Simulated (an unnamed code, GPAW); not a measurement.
# Ballistic transport through fluorene-2,7-dithiol between two Pt chains, from relaxation to T(E)

Aim: the conductance of fluorene-2,7-dithiol between two Pt chains after relaxation, and whether geometry, basis or functional moves it most.

Method: unnamed-code plane waves; relaxation of the junction with the lead ends held; PAW set soft_1, in the first sound run; inputs show where later runs differ, in GPAW 26.7.0 and the unnamed code.

**1. The structure**

The cell holds 39 atoms: 16 Pt, 2 S, 13 C and 8 H. Its edges and angles: a = 13.701 Å, b = 11.017 Å, c = 48.501 Å, α = 90.0°, β = 90.0°, γ = 90.0°. Regions: left lead, 8 atoms (8 Pt); channel, 23 atoms (2 S, 13 C and 8 H); right lead, 8 atoms (8 Pt). Vacuum lies along a and b. The structure is stacked along c, and the current runs across the ab planes.

**2. Relaxation**

Transmission follows bond lengths closely, so the atoms between the held lead ends are relaxed first, from a slightly shaken start that lets symmetry break.

Contents of input.yaml:

```yaml
crystal:
  lattice:
    - [13.7012049242, 0.0, 0.0]
    - [0.0, 11.0166934719, 0.0]
    - [0.0, 0.0, 48.5013488493]
  atoms:
    - { symbol: Pt, position: [0.5, 0.5, 0.0247415799] }
    - { symbol: Pt, position: [0.5, 0.5, 0.0742247398] }
    - { symbol: Pt, position: [0.5, 0.5, 0.1237078997] }
    - { symbol: Pt, position: [0.5, 0.5, 0.1731910596] }
    - { symbol: Pt, position: [0.5, 0.5, 0.2226742195] }
    - { symbol: Pt, position: [0.5, 0.5, 0.2721573794] }
    - { symbol: Pt, position: [0.5000558379, 0.5008024512, 0.3217537251] }
    - { symbol: Pt, position: [0.4980956887, 0.496815462, 0.3713367516] }
    - { symbol: S, position: [0.3830138092, 0.6308714462, 0.3913073105] }
    - { symbol: C, position: [0.394518338, 0.6237051417, 0.4281361709] }
    - { symbol: H, position: [0.5493554334, 0.62124861, 0.4294880724] }
    - { symbol: H, position: [0.236143203, 0.6286323525, 0.435456387] }
    - { symbol: C, position: [0.4846459384, 0.6247829509, 0.4396357098] }
    - { symbol: C, position: [0.3078530737, 0.6226661604, 0.4449067053] }
    - { symbol: C, position: [0.4900842064, 0.6194857492, 0.4690308172] }
    - { symbol: C, position: [0.3150795126, 0.6202784111, 0.4734515628] }
    - { symbol: H, position: [0.6274552346, 0.5444244228, 0.4843104796] }
    - { symbol: H, position: [0.622617317, 0.7040870362, 0.484266095] }
    - { symbol: C, position: [0.4072495171, 0.6253806802, 0.4856283248] }
    - { symbol: H, position: [0.2509969086, 0.619508057, 0.4855281349] }
    - { symbol: C, position: [0.5809819337, 0.6255424277, 0.4860123565] }
    - { symbol: C, position: [0.4338271457, 0.6167789153, 0.5142406715] }
    - { symbol: C, position: [0.5397633798, 0.6220421215, 0.5161400988] }
    - { symbol: H, position: [0.297575783, 0.6198159437, 0.5382986241] }
    - { symbol: C, position: [0.3803986767, 0.6223447209, 0.5374619714] }
    - { symbol: C, position: [0.5871319756, 0.6227192099, 0.5408444539] }
    - { symbol: H, position: [0.6630789277, 0.6167724759, 0.5410726394] }
    - { symbol: C, position: [0.4278032915, 0.6148912103, 0.5631938569] }
    - { symbol: C, position: [0.5278768838, 0.6159938525, 0.5648899115] }
    - { symbol: H, position: [0.383967615, 0.6176731668, 0.5826644447] }
    - { symbol: S, position: [0.592927162, 0.618139681, 0.5966174614] }
    - { symbol: Pt, position: [0.5014874863, 0.4984584249, 0.6292605856] }
    - { symbol: Pt, position: [0.4995099243, 0.5020761544, 0.678615842] }
    - { symbol: Pt, position: [0.5, 0.5, 0.7278426206] }
    - { symbol: Pt, position: [0.5, 0.5, 0.7773257805] }
    - { symbol: Pt, position: [0.5, 0.5, 0.8268089404] }
    - { symbol: Pt, position: [0.5, 0.5, 0.8762921003] }
    - { symbol: Pt, position: [0.5, 0.5, 0.9257752602] }
    - { symbol: Pt, position: [0.5, 0.5, 0.9752584201] }
kpoints:
  mp_grid: { grid: [1, 1, 2] }
hamiltonian:
  xc: pbe
  pseudopotentials: { kind: paw, paw: { folder: soft_1 } }
scf:
  occupations: { method: fermi_dirac, width: 0.1 }
relax:
  f_tol: 0.03
  max_steps: 80
  constraints: [{ sites: [0, 1, 2, 3, 4, 5, 33, 34, 35, 36, 37, 38] }]
```

Launch:

```console
dft run input.yaml --threads 4 --pin off --max-ram 8192MiB --backend cpu --events-out ev --progress --plain --runs-dir out
```

Numbers of over 12 decimals in the logs are rounded to 6 here.

Output:

```text
Engine: dft, aarch64-unknown-linux-gnu
Pseudopotentials: kind: paw
Pseudopotential: Pt, paw, valence charge 18, recommended cutoff 420 eV (normal), soft_1/Pt.paw
Pseudopotential: S, paw, valence charge 6, recommended cutoff 420 eV (normal), soft_1/S.paw
Pseudopotential: C, paw, valence charge 4, recommended cutoff 420 eV (normal), soft_1/C.paw
Pseudopotential: H, paw, valence charge 1, recommended cutoff 420 eV (normal), soft_1/H.paw
Functional definition: PBE
  parameter kappa = 0.804
  parameter beta = 0.066725
  exchange = pbe_x(kappa = kappa, mu = beta*pi^2/3)
  correlation = pbe_c(beta = beta)
Crystal: 39 atoms, lattice volume = 7320.889 Å³
Basis set: ecut = 420 eV, 143075 PW (Γ), exchange–correlation on 192×150×720 points (8 copies of the dense FFT grid, shifted against one another)
Bands: 219, of which v1, the nominal top of the filled ones, is band 180 counted from 1 (179 counted from 0)
Symmetry: 1 space group operations
Space group: P1 (ITA 1), of the structure as read, at distance tolerance 1.9e-4 Å
k-points: 2
Non-local potential: Pt, projectors of the file, l = 0: 3, l = 1: 2, l = 2: 2, l = 3: 1
Non-local potential: S, projectors of the file, l = 0: 2, l = 1: 2, l = 2: 1
Non-local potential: C, projectors of the file, l = 0: 2, l = 1: 2, l = 2: 1
Non-local potential: H, projectors of the file, l = 0: 2, l = 1: 1
PAW form: soft (Blöchl's): semilocal exchange-correlation on the pseudo side does not see the compensation charge
PAW one-centre angular grid: Pt, 590 points (default); XC on 64 Gauss nodes
PAW one-centre angular grid: S, 110 points (default); XC on 64 Gauss nodes
PAW one-centre angular grid: C, 110 points (default); XC on 64 Gauss nodes
PAW one-centre angular grid: H, 110 points (default); XC on 64 Gauss nodes
Initial density: superposition of atomic densities (neutral atoms: chi_scale 0, normalization atom)
Initial wavefunctions: pseudopotential atomic-orbital guess
Functional: x = pbe(κ = 0.804, μ = 0.219515), c = pbe(β = 0.066725)
SCF iter   1: F=—  HF=-205568.126013 eV  |F-HF|=—  |Δ(HF+E_count)|=         —  Δρ=3.19e-2  dr2=2.18e2  ethr=3.10e-3  ⟨swp⟩=20.0  Hψ=4175  notcnv=0  defer=29
preconditioner: auto → LDOS  [metal: Δε(μ)=0.068 eV  Ē_g=6.002 eV  σ=0.100 eV  W_gap=0.17  n_scr=554 (ndim 8)  ℏωp=6.4 eV  f_vac=0.833  D(μ)=30.27/eV (n_scr^D=84)  β→1.0]
SCF iter   2: F=—  HF=-205548.503176 eV  |F-HF|=—  |Δ(HF+E_count)|=    1.96e1  Δρ=1.40e-2  dr2=1.96e1  ethr=3.10e-3  ⟨swp⟩=9.5  Hψ=2013  notcnv=0  defer=29
SCF iter   3: F=—  HF=-205547.662646 eV  |F-HF|=—  |Δ(HF+E_count)|=   8.41e-1  Δρ=7.91e-3  dr2=7.64e0  ethr=3.10e-3  ⟨swp⟩=10.5  Hψ=1602  notcnv=0  defer=32
SCF iter   4: F=—  HF=-205546.137095 eV  |F-HF|=—  |Δ(HF+E_count)|=    1.53e0  Δρ=2.31e-3  dr2=9.89e-1  ethr=2.12e-3  ⟨swp⟩=4.5  Hψ=1171  notcnv=0  defer=42
SCF iter   5: F=—  HF=-205546.045126 eV  |F-HF|=—  |Δ(HF+E_count)|=   9.20e-2  Δρ=9.79e-4  dr2=1.78e-1  ethr=2.75e-4  ⟨swp⟩=2.0  Hψ=1046  notcnv=0  defer=42
SCF iter   6: F=—  HF=-205546.034755 eV  |F-HF|=—  |Δ(HF+E_count)|=   1.04e-2  Δρ=4.53e-4  dr2=4.54e-2  ethr=4.95e-5  ⟨swp⟩=6.0  Hψ=1089  notcnv=0  defer=31
SCF iter   7: F=—  HF=-205546.033214 eV  |F-HF|=—  |Δ(HF+E_count)|=   1.54e-3  Δρ=2.29e-4  dr2=1.50e-2  ethr=1.26e-5  ⟨swp⟩=2.5  Hψ=913  notcnv=0  defer=30
SCF iter   8: F=—  HF=-205546.032808 eV  |F-HF|=—  |Δ(HF+E_count)|=   4.07e-4  Δρ=8.67e-5  dr2=1.05e-3  ethr=4.18e-6  ⟨swp⟩=2.0  Hψ=960  notcnv=0  defer=30
SCF iter   9: F=—  HF=-205546.032982 eV  |F-HF|=—  |Δ(HF+E_count)|=   1.75e-4  Δρ=3.65e-5  dr2=2.00e-4  ethr=2.93e-7  ⟨swp⟩=2.0  Hψ=1040  notcnv=0  defer=30
SCF iter  10: F=—  HF=-205546.033078 eV  |F-HF|=—  |Δ(HF+E_count)|=   9.59e-5  Δρ=2.00e-5  dr2=6.89e-5  ethr=5.57e-8  ⟨swp⟩=2.0  Hψ=899  notcnv=0  defer=30
SCF iter  11: F=-205546.033095 eV  HF=-205546.033096 eV  |F-HF|=1.07e-6  |Δ(HF+E_count)|=   1.79e-5  Δρ=8.82e-6  dr2=1.28e-5  ethr=6.25e-9  ⟨swp⟩=3.0  Hψ=2441  notcnv=0
SCF 1 converged in 11 iterations: F = -205546.033095 eV  dr2 = 1.28e-5
  greatest PAW one-centre occupation: 1.000 electrons in one spin orbital (limit 2), on the Pt atom at site 32 (counted from 0), in its partial waves of l = 0
relax step   1: F+E_penalty+E_count = -205546.03309501 eV  Δ(F+E_penalty+E_count) = +0.000e0 eV  max|allowed force component| = 4.472e0 eV/Å  Δτ_max = 0.0000 Å  (11 SCF iters, dr2 threshold 2.25e-5 eV, accepted)
Initial density: handed on by an earlier stage of this run
Initial wavefunctions: those handed on with the density
iter 1 solved again at ethr=1.09e-3 eV; its pass at ethr=3.10e-3 eV (dr2=3.92e0 eV) is discarded
SCF iter   1: F=—  HF=-205547.539808 eV  |F-HF|=—  |Δ(HF+E_count)|=         —  Δρ=5.95e-3  dr2=3.95e0  ethr=1.09e-3  ⟨swp⟩=1.0  Hψ=3452  notcnv=0  defer=31
preconditioner: auto → LDOS  [metal: Δε(μ)=0.041 eV  Ē_g=6.387 eV  σ=0.100 eV  W_gap=0.10  n_scr=554 (ndim 8)  ℏωp=6.6 eV  f_vac=0.845  D(μ)=31.47/eV (n_scr^D=84)  β→1.0]
SCF iter   2: F=—  HF=-205547.388524 eV  |F-HF|=—  |Δ(HF+E_count)|=   1.51e-1  Δρ=2.28e-3  dr2=6.42e-1  ethr=1.09e-3  ⟨swp⟩=3.0  Hψ=1192  notcnv=0  defer=31
SCF iter   3: F=—  HF=-205547.230536 eV  |F-HF|=—  |Δ(HF+E_count)|=   1.58e-1  Δρ=8.52e-4  dr2=1.08e-1  ethr=1.78e-4  ⟨swp⟩=3.0  Hψ=1385  notcnv=0  defer=31
SCF iter   4: F=—  HF=-205547.205254 eV  |F-HF|=—  |Δ(HF+E_count)|=   2.53e-2  Δρ=2.11e-4  dr2=5.97e-3  ethr=3.00e-5  ⟨swp⟩=2.0  Hψ=1042  notcnv=0  defer=31
SCF iter   5: F=—  HF=-205547.203719 eV  |F-HF|=—  |Δ(HF+E_count)|=   1.54e-3  Δρ=8.34e-5  dr2=1.33e-3  ethr=1.66e-6  ⟨swp⟩=2.0  Hψ=1094  notcnv=0  defer=31
SCF iter   6: F=—  HF=-205547.203989 eV  |F-HF|=—  |Δ(HF+E_count)|=   2.71e-4  Δρ=4.30e-5  dr2=3.18e-4  ethr=3.70e-7  ⟨swp⟩=3.0  Hψ=1055  notcnv=0  defer=31
SCF iter   7: F=—  HF=-205547.204124 eV  |F-HF|=—  |Δ(HF+E_count)|=   1.35e-4  Δρ=1.91e-5  dr2=6.23e-5  ethr=8.84e-8  ⟨swp⟩=2.0  Hψ=962  notcnv=0  defer=31
SCF iter   8: F=-205547.204140 eV  HF=-205547.204139 eV  |F-HF|=1.01e-6  |Δ(HF+E_count)|=   1.43e-5  Δρ=9.46e-6  dr2=1.40e-5  ethr=1.73e-8  ⟨swp⟩=4.0  Hψ=1671  notcnv=0
SCF 2 converged in 8 iterations: F = -205547.204140 eV  dr2 = 1.40e-5
relax step   2: F+E_penalty+E_count = -205547.20413974 eV  Δ(F+E_penalty+E_count) = -1.171e0 eV  max|allowed force component| = 2.093e0 eV/Å  Δτ_max = 0.1935 Å  (8 SCF iters, dr2 threshold 1.00e-4 eV, accepted)
iter 1 solved again at ethr=1.99e-4 eV; its pass at ethr=3.10e-3 eV (dr2=7.16e-1 eV) is discarded
SCF iter   1: F=—  HF=-205547.596232 eV  |F-HF|=—  |Δ(HF+E_count)|=         —  Δρ=3.05e-3  dr2=7.06e-1  ethr=1.99e-4  ⟨swp⟩=1.0  Hψ=3119  notcnv=0  defer=32
[...]
relax step  23: F+E_penalty+E_count = -205548.32396463 eV  Δ(F+E_penalty+E_count) = -2.625e-4 eV  max|allowed force component| = 1.794e-2 eV/Å  Δτ_max = 0.0565 Å  (9 SCF iters, accepted)
SCF iter   1: F=—  HF=-205548.369610 eV  |F-HF|=—  |Δ(HF+E_count)|=         —  Δρ=1.87e-3  dr2=1.70e-1  ethr=5.12e-4  ⟨swp⟩=5.5  Hψ=2163  notcnv=0  defer=33
preconditioner: auto → LDOS  [metal: Δε(μ)=0.059 eV  Ē_g=6.409 eV  σ=0.100 eV  W_gap=0.14  n_scr=554 (ndim 8)  ℏωp=6.6 eV  f_vac=0.845  D(μ)=32.07/eV (n_scr^D=84)  β→1.0]
SCF iter   2: F=—  HF=-205548.363509 eV  |F-HF|=—  |Δ(HF+E_count)|=   6.10e-3  Δρ=8.89e-4  dr2=1.13e-1  ethr=4.71e-5  ⟨swp⟩=3.0  Hψ=1333  notcnv=0  defer=33
SCF iter   3: F=—  HF=-205548.325572 eV  |F-HF|=—  |Δ(HF+E_count)|=   3.79e-2  Δρ=1.59e-4  dr2=1.99e-3  ethr=3.13e-5  ⟨swp⟩=3.0  Hψ=1154  notcnv=0  defer=33
SCF iter   4: F=—  HF=-205548.325352 eV  |F-HF|=—  |Δ(HF+E_count)|=   2.19e-4  Δρ=4.50e-5  dr2=2.96e-4  ethr=5.53e-7  ⟨swp⟩=3.0  Hψ=1201  notcnv=0  defer=33
SCF iter   5: F=—  HF=-205548.325323 eV  |F-HF|=—  |Δ(HF+E_count)|=   2.91e-5  Δρ=1.20e-5  dr2=2.03e-5  ethr=8.21e-8  ⟨swp⟩=2.0  Hψ=1046  notcnv=0  defer=33
SCF iter   6: F=—  HF=-205548.324169 eV  |F-HF|=—  |Δ(HF+E_count)|=   1.15e-3  Δρ=6.10e-6  dr2=5.98e-6  ethr=5.63e-9  ⟨swp⟩=2.0  Hψ=1070  notcnv=0  defer=33
SCF iter   7: F=—  HF=-205548.324174 eV  |F-HF|=—  |Δ(HF+E_count)|=   4.93e-6  Δρ=3.30e-6  dr2=1.82e-6  ethr=1.66e-9  ⟨swp⟩=2.0  Hψ=986  notcnv=0  defer=33
SCF iter   8: F=—  HF=-205548.324176 eV  |F-HF|=—  |Δ(HF+E_count)|=   1.13e-6  Δρ=1.58e-6  dr2=3.92e-7  ethr=5.05e-10  ⟨swp⟩=2.5  Hψ=987  notcnv=0  defer=33
SCF iter   9: F=-205548.324176 eV  HF=-205548.324176 eV  |F-HF|=2.22e-7  |Δ(HF+E_count)|=   6.49e-7  Δρ=5.53e-7  dr2=4.28e-8  ethr=2.78e-11  ⟨swp⟩=4.5  Hψ=1838  notcnv=0
SCF 24 converged in 9 iterations: F = -205548.324176 eV  dr2 = 4.28e-8
relax step  24: F+E_penalty+E_count = -205548.32417643 eV  Δ(F+E_penalty+E_count) = -2.118e-4 eV  max|allowed force component| = 1.892e-2 eV/Å  Δτ_max = 0.0756 Å  (9 SCF iters, accepted)
SCF converged after 9 iterations
Free energy (F): -205548.324176 eV
Harris-Foulkes:  -205548.324176 eV  (|F-HF|=2.22e-7)
Internal energy: -205547.245118 eV  (E = F + TS)
E sigma→0 (E₀):  -205547.784647 eV
Entropy (-TS):   -1.079058 eV (-27.668 meV/atom)
Fermi energy:    -4.485684 eV
--- Per-component energies (eV) ---
  E_band       = -10543.101811
  E_kinetic    = 10990.638473
  E_local      = -129516.635699  (includes V_loc(G=0)·N_el)
  E_nonlocal   = 3662.275042
  E_hartree    = 57422.779934
  E_xc         = -4524.148491
  E_vxc        = -5274.190846  (∫ρ·V_xc dr)
  E_paw        = -154283.637963  (= ΣΔE_a)
  E_vpaw       = -5250.752439  (= ΣTr[D̂ρ^β])
  E_aug_tail   = 0.009293  (compensation charges beyond the density's cutoff)
  E_ewald      = 10701.474294
  E_smearing   = -1.079058  (= −TS)
  E_closure    = -0.000000  (closes the sum)
  Σ components = -205548.324176   (vs F -205548.324176, Δ=0.00e0)
--- Forces (eV/Å), atoms counted from 1 ---
  atom   1  Pt     0.04903458    -0.01628681    -0.00354151
  atom   2  Pt     0.08433931    -0.00191467    -0.02236636
  atom   3  Pt    -0.02463492     0.00224936     0.00628515
  atom   4  Pt    -0.07685975     0.03740581     0.06467518
  atom   5  Pt    -0.18477895     0.06065663    -0.02841602
  atom   6  Pt     0.23798007    -0.07899531    -0.23569567
  atom   7  Pt     0.01478578    -0.00557941    -0.00662892
  atom   8  Pt    -0.01048227     0.00581590     0.00445340
  atom   9  S     -0.00363831    -0.00767256     0.00746426
  atom  10  C     -0.01222408     0.01080428     0.00554640
  atom  11  H     -0.00511931    -0.00248393    -0.00044211
  atom  12  H      0.00288689    -0.00119593     0.00281070
  atom  13  C      0.01214734    -0.00189312     0.01631964
  atom  14  C      0.01634188    -0.00450660    -0.01359300
  atom  15  C     -0.00472527     0.00177273    -0.01716351
  atom  16  C     -0.00106536     0.00465104     0.00015840
  atom  17  H     -0.00348460     0.00786861     0.00159221
  atom  18  H     -0.00699888    -0.00749371     0.00040856
  atom  19  C      0.00426262    -0.00326999     0.00291588
  atom  20  H      0.00608876    -0.00216386    -0.00128102
  atom  21  C     -0.00000535     0.00009458     0.00339434
  atom  22  C      0.00017841     0.00379590    -0.00606071
  atom  23  C     -0.00606107     0.00245311     0.00025295
  atom  24  H      0.00564995     0.00091515    -0.00152278
  atom  25  C      0.00317447    -0.00245503    -0.00093879
  atom  26  C     -0.00145154    -0.00589267     0.00593720
  atom  27  H     -0.00743054     0.00413824     0.00021193
  atom  28  C      0.00268436     0.00084472    -0.00292940
  atom  29  C     -0.00835218     0.00403101    -0.01328066
  atom  30  H      0.00310633    -0.00014458    -0.00414377
  atom  31  S      0.00555463    -0.00040665     0.01342811
  atom  32  Pt    -0.00492918    -0.00218893    -0.01071309
  atom  33  Pt    -0.00136569    -0.00058670     0.01891610
  atom  34  Pt    -0.23832165    -0.08525427     0.25249667
  atom  35  Pt     0.19406647     0.05647363     0.01339624
  atom  36  Pt     0.07335583     0.04208365    -0.06702179
  atom  37  Pt     0.01407469     0.00750533    -0.01753773
  atom  38  Pt    -0.08576036    -0.00674372     0.02375635
  atom  39  Pt    -0.04216620    -0.01648263     0.00888308
  max |Σ_I F_I| component: 1.43e-4 eV/Å
--- Relaxed structure (24 steps of the walk, 24 accepted, 0 SCFs on fresh bases) ---
  F+E_penalty+E_count = -205548.32417643 eV   max|allowed force component| = 1.892e-2 eV/Å
  atoms:
    - { symbol: Pt, position: [0.5, 0.5, 0.0247415799] }
    - { symbol: Pt, position: [0.5, 0.5, 0.0742247398] }
    - { symbol: Pt, position: [0.5, 0.5, 0.1237078997] }
    - { symbol: Pt, position: [0.5, 0.5, 0.1731910596] }
    - { symbol: Pt, position: [0.5, 0.5, 0.2226742195] }
    - { symbol: Pt, position: [0.5, 0.5, 0.2721573794] }
    - { symbol: Pt, position: [0.411408, 0.547989, 0.313084] }
    - { symbol: Pt, position: [0.450302, 0.537877, 0.361688] }
    - { symbol: S, position: [0.356556, 0.569395, 0.396947] }
    - { symbol: C, position: [0.390205, 0.554635, 0.431806] }
    - { symbol: H, position: [0.546787, 0.522702, 0.429974] }
    - { symbol: H, position: [0.236992, 0.585674, 0.440463] }
    - { symbol: C, position: [0.483742, 0.533977, 0.443467] }
    - { symbol: C, position: [0.308434, 0.569799, 0.449698] }
    - { symbol: C, position: [0.493235, 0.529755, 0.471963] }
    - { symbol: C, position: [0.318050, 0.564920, 0.478055] }
    - { symbol: H, position: [0.618998, 0.423127, 0.485121] }
    - { symbol: H, position: [0.639081, 0.581270, 0.485609] }
    - { symbol: C, position: [0.410905, 0.544962, 0.489602] }
    - { symbol: H, position: [0.254001, 0.576874, 0.491130] }
    - { symbol: C, position: [0.583644, 0.510867, 0.489486] }
    - { symbol: C, position: [0.442071, 0.536667, 0.518030] }
    - { symbol: C, position: [0.544553, 0.516698, 0.518717] }
    - { symbol: H, position: [0.310706, 0.561189, 0.542756] }
    - { symbol: C, position: [0.389296, 0.545354, 0.542946] }
    - { symbol: C, position: [0.593059, 0.505816, 0.543624] }
    - { symbol: H, position: [0.671740, 0.490581, 0.544410] }
    - { symbol: C, position: [0.437546, 0.533360, 0.567919] }
    - { symbol: C, position: [0.539753, 0.512974, 0.568807] }
    - { symbol: H, position: [0.397530, 0.539706, 0.587293] }
    - { symbol: S, position: [0.608849, 0.490877, 0.598898] }
    - { symbol: Pt, position: [0.540021, 0.489306, 0.639262] }
    - { symbol: Pt, position: [0.584708, 0.543091, 0.685914] }
    - { symbol: Pt, position: [0.5, 0.5, 0.7278426206] }
    - { symbol: Pt, position: [0.5, 0.5, 0.777326] }
    - { symbol: Pt, position: [0.5, 0.5, 0.8268089404] }
    - { symbol: Pt, position: [0.5, 0.5, 0.8762921003] }
    - { symbol: Pt, position: [0.5, 0.5, 0.9257752602] }
    - { symbol: Pt, position: [0.5, 0.5, 0.9752584201] }
```

Run time: 34 min. Hardware: 4 threads of Arm Neoverse V1, shared host; peak memory 7.3 GiB; 2.2 h of CPU time.

(Continued in part 2 of 4.)

[Logs are printed without paths, hosts, clocks, repeated set-up lines and the standing remarks that a program may print on its own settings, such as how far it seeks lower states.]

[Hosts, paths, dates, database ids (printed as entryN), source tags and the programs' standing remarks are cut or masked in the printed files.]
